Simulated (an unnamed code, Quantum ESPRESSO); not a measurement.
Records of electronic-structure calculations.

```
! title: Mode couplings of CdAg in the L10 ordering in a second program
! method: DFT PBE, scalar-relativistic, plane waves, PAW (and 1 further level or step)
! program: the unnamed code and Quantum ESPRESSO 7.5
! settings of one run: cutoff 420 eV, 6×6×4 k-mesh, Gaussian occupations, smearing width 0.2 eV, 8×8×8 scattering mesh, electron occupations off, 2×2×2 q-mesh
! notes: The structure was built from a prototype and need not be the compound’s stable phase. The resistivity is not converged: the component that moves most changes by 103 % between the two finest meshes at 300 K. The structure is a hand-built model. In the run quoted no mode is imaginary at the wavevectors of the 2×2×2 mesh; wavevectors off that mesh are interpolated. Only scattering by harmonic phonons counts; impurities, grain boundaries and thermal expansion are left out. The structure was built by hand as an ordered model, and its stability against other phases was not tested.
! run: PBE, q 2×2×2, k 6×6×4, scattering 8×8×8 (Gaussian smearing of 0.2 eV)
! coupling constant λ: 0.279
! log mean phonon energy ħω_log: 9.21 meV
! states at the Fermi level: 0.274 states/eV/spin/cell
! resistivity at 300 K: 4.97, 4.97, 4.31 μΩ cm (xx, yy, zz)
! Drude plasma energy: 8.09, 8.09, 8.98 eV (xx, yy, zz)
! resistivity times mean free path: 10.6, 10.6, 8.71 × 10⁻¹⁶ Ω m² (xx, yy, zz)
! change between its two finest scattering meshes: λ 4 %, resistivity at 300 K 103 %
! time of that run: 57 s
! coupling λ by Gaussian sums at 0.2 eV, Quantum ESPRESSO, GBRV, cutoff 612 eV, q 2×2×2, k 6×6×6: 0.0790
! coupling λ by Gaussian sums at 0.2 eV, Quantum ESPRESSO, GBRV, cutoff 612 eV, q 2×2×2, k 10×10×8: 0.166
CELL_PARAMETERS angstrom
3.16178 0.00000 0.00000
0.00000 3.16178 0.00000
0.00000 0.00000 3.88754
ATOMIC_POSITIONS crystal
Ag 0.00000 0.00000 0.00000
Cd 0.50000 0.50000 0.50000
```

Measured cost of this study's runs, whether or not they are used above (PBE, CdAg, 2 atoms), on shared hosts:

| program | run | k-mesh | cutoff | q-mesh | dense mesh | hardware | runs | wall time |
| --- | --- | --- | --- | --- | --- | --- | --- | --- |
| unnamed code | SCF | 6×6×4 | 420 eV | – | – | 4 threads of Arm Neoverse V1 | 1 | 0.56 s |
| unnamed code | cell relaxation | 10×10×8 | 420 eV | – | – | 4 threads of Arm Neoverse V1 | 2 | 5.1 to 14 s each |
| unnamed code | DFPT phonons and electron-phonon coupling | 6×6×4 | 420 eV | 2×2×2 | 8×8×8 | 4 threads of Arm Neoverse V1 | 1 | 57 s |

Each time is that of one step. Some steps read the files of earlier runs, which need not all be listed here.

[Logs are printed without paths, hosts, clocks, repeated set-up lines and the standing remarks that a program may print on its own settings, such as how far it seeks lower states.]

[Hosts, paths, dates, database ids (printed as entryN), source tags and the programs' standing remarks are cut or masked in the printed files.]
